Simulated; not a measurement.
**Electron–phonon scattering in LaPt2 (Fd-3m)**

How good a conductor is LaPt2 (Fd-3m) when only phonons scatter, and how much computing does the answer need?

Program: an electronic-structure code. Level of theory: DFT PBEsol, scalar-relativistic, plane waves, PAW; PAW set soft_1. Results are calculated unless marked as measured.

### Step 1. The starting structure

It takes space group Fd-3m (No. 227, cubic). The conventional cell has a = 7.774 Å, b = 7.774 Å, c = 7.774 Å, α = 90.00°, β = 90.00°, γ = 90.00°. La has 12 Pt at 3.22 Å and 4 La at 3.37 Å nearest. Nearest to Pt lie 6 Pt at 2.75 Å and 6 La at 3.22 Å. Farther neighbours are not listed.

### Step 2. Quick single point

A single point on a coarse mesh shows the starting pressure, whether the crystal is a metal and what a step costs.

input.yaml

```yaml
crystal:
  lattice:
    - [0.0, 3.887, 3.887]
    - [3.887, 0.0, 3.887]
    - [3.887, 3.887, 0.0]
  atoms:
    - { symbol: La, position: [0.0, 0.0, 0.0] }
    - { symbol: La, position: [0.25, 0.25, 0.25] }
    - { symbol: Pt, position: [0.625, 0.625, 0.625] }
    - { symbol: Pt, position: [0.125, 0.625, 0.625] }
    - { symbol: Pt, position: [0.625, 0.625, 0.125] }
    - { symbol: Pt, position: [0.625, 0.125, 0.625] }
kpoints:
  mp_grid: { grid: [4, 4, 4] }
hamiltonian:
  xc: pbesol
  pseudopotentials: { kind: paw, paw: { folder: soft_1 }, xc_functional: pbe }
scf:
  occupations: { method: gaussian, width: 0.1 }
output:
  forces: true
  stress: true
  eigenvalues: true
```

On the command line:

```sh
$ dft run input.yaml --threads 8 --pin off --max-ram 20480MiB --backend cpu --events-out ev --progress --plain --runs-dir out
```

Numbers of over 12 decimals in the logs are rounded to 6 here.

The program printed:

```text
[the first part of the log is left out]
  E_band       = -746.814102
  E_kinetic    = 2764.719772
  E_local      = -8559.940890  (includes V_loc(G=0)·N_el)
  E_nonlocal   = 1005.181006
  E_hartree    = 3427.855171
  E_xc         = -1212.459488
  E_vxc        = -1379.212127  (∫ρ·V_xc dr)
  E_paw        = -48043.072941  (= ΣΔE_a)
  E_vpaw       = -1433.280266  (= ΣTr[D̂ρ^β])
  E_aug_tail   = 0.004442  (compensation charges beyond the density's cutoff)
  E_ewald      = -11254.599944
  E_core_change = 1.486197  (= ΣΔE_core)
  E_smearing   = -0.031483  (= −TS)
  E_closure    = 0.000000  (closes the sum)
  Σ components = -61870.858159   (vs F -61870.858159, Δ=0.00e0)
--- Forces (eV/Å), atoms counted from 1 ---
  atom   1  La     0.00000000    -0.00000000     0.00000000
  atom   2  La     0.00000000     0.00000000    -0.00000000
  atom   3  Pt     0.00000000     0.00000000    -0.00000000
  atom   4  Pt     0.00000000    -0.00000000     0.00000000
  atom   5  Pt     0.00000000     0.00000000     0.00000000
  atom   6  Pt     0.00000000     0.00000000     0.00000000
  max |Σ_I F_I| component: 1.16e-17 eV/Å
--- Stress (GPa, compression-positive) ---
       -1.994035       0.000000      -0.000000
       -0.000000      -1.994035      -0.000000
       -0.000000       0.000000      -1.994035
  P = ⅓ Tr σ = -1.9940 GPa (-19.940 kbar)
--- Band table (eV; the first three rows and the last of 8) ---
  k-point 0: bands = ["-79.5939", "-79.5688", "-79.5688", "-79.5688", "-34.0348", "-33.7822", "-33.7822", "-33.7822", "-33.6914", "-33.6914", "-33.5479", "-33.5479", "-33.5479", "-33.5420", "-33.5420", "-33.5420", "-13.5519", "-13.1154", "2.2892", "2.2892", "2.2892", "3.2028", "3.2028", "3.2028", "10.5079", "12.9923", "12.9923", "12.9923", "13.1995", "14.1883", "14.1883", "15.0841", "15.0841", "15.0841", "16.8886", "16.8886", "16.8886", "17.0462", "17.0462", "17.0462", "17.1485", "17.1485", "17.6651", "17.6651", "19.2512", "19.2512", "19.2512", "19.3205", "19.3446", "19.3446", "19.3446", "20.9804", "21.0033", "21.0033", "21.0033", "21.0653", "21.0653"]
  k-point 1: bands = ["-79.5913", "-79.5714", "-79.5688", "-79.5688", "-33.9973", "-33.7746", "-33.7667", "-33.7667", "-33.6801", "-33.6801", "-33.5952", "-33.5714", "-33.5714", "-33.5458", "-33.5458", "-33.5419", "-13.5051", "-13.1631", "2.2534", "2.2534", "2.2843", "3.1661", "3.2554", "3.2554", "11.1036", "13.2342", "13.2656", "13.2656", "13.7641", "14.3970", "14.3970", "14.6762", "14.9483", "14.9483", "16.3326", "16.4356", "16.4356", "16.6522", "16.6522", "16.9712", "17.0825", "17.0825", "17.1759", "17.6307", "17.6307", "18.8670", "19.1145", "19.1145", "19.3443", "20.0103", "20.0103", "20.8956", "20.8956", "20.9996", "21.1468", "21.2180", "21.3072"]
  k-point 2: bands = ["-79.5876", "-79.5750", "-79.5688", "-79.5688", "-33.9530", "-33.7521", "-33.7521", "-33.7516", "-33.6648", "-33.6365", "-33.6365", "-33.6301", "-33.6301", "-33.5460", "-33.5460", "-33.5419", "-13.4403", "-13.2288", "2.1952", "2.2223", "2.2223", "3.2464", "3.3027", "3.3027", "11.8100", "13.5336", "13.5336", "13.8418", "14.2665", "14.5427", "14.8978", "14.8978", "15.2156", "15.3368", "15.3368", "15.3557", "15.3557", "15.4095", "16.0721", "16.0721", "16.9000", "16.9884", "16.9884", "17.4401", "17.4401", "19.2343", "19.2343", "19.3440", "19.4674", "20.7697", "20.7697", "20.8513", "20.8513", "20.9251", "21.0167", "21.3117", "21.3282"]
  k-point 7: bands = ["-79.5813", "-79.5813", "-79.5688", "-79.5688", "-33.8613", "-33.8613", "-33.7122", "-33.7122", "-33.6603", "-33.6603", "-33.6383", "-33.6383", "-33.5761", "-33.5761", "-33.5734", "-33.5734", "-13.3347", "-13.3347", "2.0586", "2.0586", "2.7485", "2.7485", "3.4493", "3.4493", "12.8697", "12.8697", "14.1303", "14.1303", "14.4670", "14.4670", "14.5603", "14.5603", "15.2836", "15.2836", "15.2864", "15.2864", "15.7055", "15.7055", "15.7976", "15.7976", "16.7169", "16.7169", "16.8518", "16.8518", "17.6791", "17.6791", "19.2437", "19.2437", "20.4045", "20.4045", "20.6505", "20.6505", "21.1177", "21.1177", "21.1909", "21.1909", "21.4242"]
```

The job ended after 1.4 s (8 threads of Arm Neoverse V1, shared host; peak memory 0.53 GiB; 7.8 s of CPU time).

Numbers from this step:

```
pressure          : -1.994 GPa
volume per atom   : 19.58 Å³/atom
metallic on mesh  : yes
gap on the k-mesh : 0 eV
```

The start is at -2.0 GPa on this mesh and has no gap.

### Step 3. Relaxing cell and atoms

The structure is brought to rest under this functional.

input.yaml: that of step 2 with these lines changed.

```diff
@@ -13,3 +13,3 @@
 kpoints:
-  mp_grid: { grid: [4, 4, 4] }
+  mp_grid: { grid: [6, 6, 6] }
 hamiltonian:
@@ -23 +23,6 @@
   eigenvalues: true
+relax:
+  adjacent_minimum: "off"
+  f_tol: 0.005
+  max_steps: 80
+  cell: { stress_tol: 0.05 }
```

The program printed:

```text
[...]
Crystal: 6 atoms, lattice volume = 117.456 Å³
Basis set: ecut = 420 eV, 2277 PW (Γ), exchange–correlation on 80×80×80 points (8 copies of the dense FFT grid, shifted against one another)
Bands: 57, of which v1, the nominal top of the filled ones, is band 47 counted from 1 (46 counted from 0)
Symmetry: 48 space group operations
[...]
k-points: 16 of 216
[...]
SCF iter   1: F=—  HF=-61913.730421 eV  |F-HF|=—  |Δ(HF+E_count)|=         —  Δρ=7.04e-1  dr2=1.28e3  ethr=3.10e-3  ⟨swp⟩=4.6  Hψ=3483  notcnv=0
[...]
SCF iter  12: F=-61870.914938 eV  HF=-61870.914938 eV  |F-HF|=1.02e-8  |Δ(HF+E_count)|=   3.64e-8  Δρ=2.20e-6  dr2=1.04e-8  ethr=1.06e-10  ⟨swp⟩=6.2  Hψ=3474  notcnv=0
SCF 1 converged in 12 iterations: F = -61870.914938 eV  dr2 = 1.04e-8
[...]
relax step   1: F+E_penalty+E_count = -61870.91493757 eV  Δ(F+E_penalty+E_count) = +0.000e0 eV  max|allowed force component| = 2.024e-18 eV/Å  Δτ_max = 0.0000 Å  P = -1.752 GPa  Ω = 117.456 Å³  (12 SCF iters, dr2 threshold 1.00e-7 eV, accepted)
Crystal: 6 atoms, lattice volume = 113.781 Å³
Basis set: ecut = 420 eV, 2229 PW (Γ), exchange–correlation on 80×80×80 points (8 copies of the dense FFT grid, shifted against one another)
[...]
iter 1 solved again at ethr=2.75e-4 eV; its pass at ethr=3.10e-3 eV (dr2=2.58e-1 eV) is discarded
[...]
SCF iter   6: F=-61870.897312 eV  HF=-61870.897313 eV  |F-HF|=4.51e-8  |Δ(HF+E_count)|=   1.10e-6  Δρ=1.13e-5  dr2=1.14e-7  ethr=6.38e-10  ⟨swp⟩=10.8  Hψ=4918  notcnv=0
SCF 2 converged in 6 iterations: F = -61870.897312 eV  dr2 = 1.14e-7
relax step   2: F+E_penalty+E_count = -61870.89731250 eV  Δ(F+E_penalty+E_count) = +1.763e-2 eV  max|allowed force component| = 1.253e-17 eV/Å  Δτ_max = 0.0000 Å  P = +3.542 GPa  Ω = 113.781 Å³  energy of the carried Pulay correction = +9.297e-4 eV  (6 SCF iters, dr2 threshold 6.00e-7 eV, rejected (line search))
Crystal: 6 atoms, lattice volume = 116.214 Å³
[...]
SCF iter   9: F=-61870.922404 eV  HF=-61870.922404 eV  |F-HF|=7.28e-12  |Δ(HF+E_count)|=  1.60e-10  Δρ=1.01e-7  dr2=7.96e-12  ethr=1.00e-12  ⟨swp⟩=6.7  Hψ=4715  notcnv=0
SCF 3 converged in 9 iterations: F = -61870.922404 eV  dr2 = 7.96e-12
[...]
relax step   3: F+E_penalty+E_count = -61870.92240427 eV  Δ(F+E_penalty+E_count) = -7.467e-3 eV  max|allowed force component| = 2.872e-17 eV/Å  Δτ_max = 0.0000 Å  P = -0.076 GPa  Ω = 116.214 Å³  energy of the carried Pulay correction = +3.110e-4 eV  (9 SCF iters, accepted)
[...]
relax step   4: F+E_penalty+E_count = -61870.92243095 eV  Δ(F+E_penalty+E_count) = -2.668e-5 eV  max|allowed force component| = 3.257e-17 eV/Å  Δτ_max = 0.0000 Å  P = -0.000 GPa  Ω = 116.159 Å³  energy of the carried Pulay correction = +3.247e-4 eV  (5 SCF iters, dr2 threshold 1.45e-8 eV, accepted)
[...]
SCF iter   5: F=-61870.922054 eV  HF=-61870.922054 eV  |F-HF|=7.28e-12  |Δ(HF+E_count)|=  3.64e-11  Δρ=1.03e-7  dr2=1.60e-11  ethr=1.00e-12  ⟨swp⟩=8.4  Hψ=3971  notcnv=0
SCF 5 converged in 5 iterations: F = -61870.922054 eV  dr2 = 1.60e-11
relax step   5: F+E_penalty+E_count = -61870.92205412 eV  Δ(F+E_penalty+E_count) = +3.768e-4 eV  max|allowed force component| = 3.229e-17 eV/Å  Δτ_max = 0.0000 Å  P = +0.003 GPa  Ω = 116.159 Å³  stress off target by 3.29e-3 GPa  SCF on the basis re-selected at this cell (its energy is not comparable with the rows above)  (5 SCF iters)
basis re-selected at this cell: Δ(F+E_penalty+E_count) = +3.768e-4 eV, ΔP = +0.004 GPa vs the last step (what re-selecting the basis moved, of the pressure what is left beyond the Pulay correction that the steps carried, after the strain that the cell walked since its last selection, with what the two solves' SCF thresholds leave and, on support functions, any second-order correction that the steps lacked; it is no m [...]
SCF converged after 5 iterations
Free energy (F): -61870.922054 eV
[...]
Internal energy: -61870.908007 eV  (E = F + TS)
E sigma→0 (E₀):  -61870.915031 eV
Entropy (-TS):   -0.014047 eV (-2.341 meV/atom)
Fermi energy:    19.502107 eV
[...]
--- Stress (GPa, compression-positive) ---
        0.003286       0.000000       0.000000
        0.000000       0.003286       0.000000
        0.000000       0.000000       0.003286
  P = ⅓ Tr σ = 0.0033 GPa (0.033 kbar)
--- Band table (eV; the first three rows and the last of 16) ---
  k-point 0: bands = [... 43 lower, 17.8726, 19.5078, 19.5078, 19.5078, 19.5935, 19.6572, 19.6572, 19.6572, ... 6 higher]
  k-point 1: bands = [... 43 lower, 18.1410, 18.3956, 19.0533, 19.0533, 19.1642, 19.6571, 20.2084, 20.2084, ... 6 higher]
  k-point 2: bands = [... 43 lower, 17.7365, 17.7365, 19.2789, 19.5417, 19.5417, 19.6568, 20.4492, 20.4492, ... 6 higher]
  k-point 15: bands = [... 43 lower, 17.1600, 17.8447, 17.8447, 19.5734, 19.5734, 20.6395, 20.6395, 20.9954, ... 6 higher]
--- Relaxed structure (4 steps of the walk, 3 accepted, 1 SCFs on fresh bases) ---
  F+E_penalty+E_count = -61870.92205412 eV   max|allowed force component| = 3.229e-17 eV/Å   (the final SCF, on the basis selected at the relaxed cell)
  cell:  # Å, volume = 116.1592 Å³
    - [0, 3.872647, 3.872647]
    - [3.872647, 0, 3.872647]
    - [3.872647, 3.872647, 0]
  atoms:
    - { symbol: La, position: [0, 0, 0] }
    - { symbol: La, position: [0.250000, 0.250000, 0.250000] }
    - { symbol: Pt, position: [0.625, 0.625, 0.625] }
    - { symbol: Pt, position: [0.125, 0.625, 0.625] }
    - { symbol: Pt, position: [0.625, 0.625, 0.125] }
    - { symbol: Pt, position: [0.625, 0.125, 0.625] }
```

The job ended after 8 s (8 threads; peak memory 0.67 GiB).

Step by step:

```csv
step,energy less that of the first step (eV),largest force component (eV/Å),pressure (GPa),volume (Å³)
1,0.0000,0.0000,-1.75,117.46
2,0.0176,0.0000,3.54,113.78
3,-0.0075,0.0000,-0.08,116.21
4,-0.0075,0.0000,0.00,116.16
5*,-0.0071,0.0000,0.00,116.16
```

Relaxation steps marked * repeat the geometry before them on a plane-wave basis chosen anew for their cell, so energy and pressure can jump there. Relaxation step 2 was tried and not accepted.

The run keeps the 48 symmetry operations that it works with, so distortions that break them were not tested.

```csv
"conventional cell, symmetrised",before,after,change
a (Å),7.774,7.745,-0.4 %
b (Å),7.774,7.745,-0.4 %
c (Å),7.774,7.745,-0.4 %
volume (Å³/atom),19.58,19.36,-1.1 %
```

The relaxed structure:

```xyz
6
Lattice="0.0000 3.8726 3.8726 3.8726 0.0000 3.8726 3.8726 3.8726 0.0000" Properties=species:S:1:pos:R:3 pbc="T T T"
La    0.0000    0.0000    0.0000
La    1.9363    1.9363    1.9363
Pt    4.8408    4.8408    4.8408
Pt    4.8408    2.9045    2.9045
Pt    2.9045    2.9045    4.8408
Pt    2.9045    4.8408    2.9045
```

This step gave:

```yaml
pressure: 0.003286 GPa
volume_per_atom: 19.36 Å³/atom
```

The largest force is now zero by symmetry and the largest stress component 0.0033 GPa, small enough for phonons.

(Part 1 of 3 ends here.)

[Logs are printed without paths, hosts, clocks, repeated set-up lines and the standing remarks that a program may print on its own settings, such as how far it seeks lower states.]

[Hosts, paths, dates, database ids (printed as entryN), source tags and the programs' standing remarks are cut or masked in the printed files.]
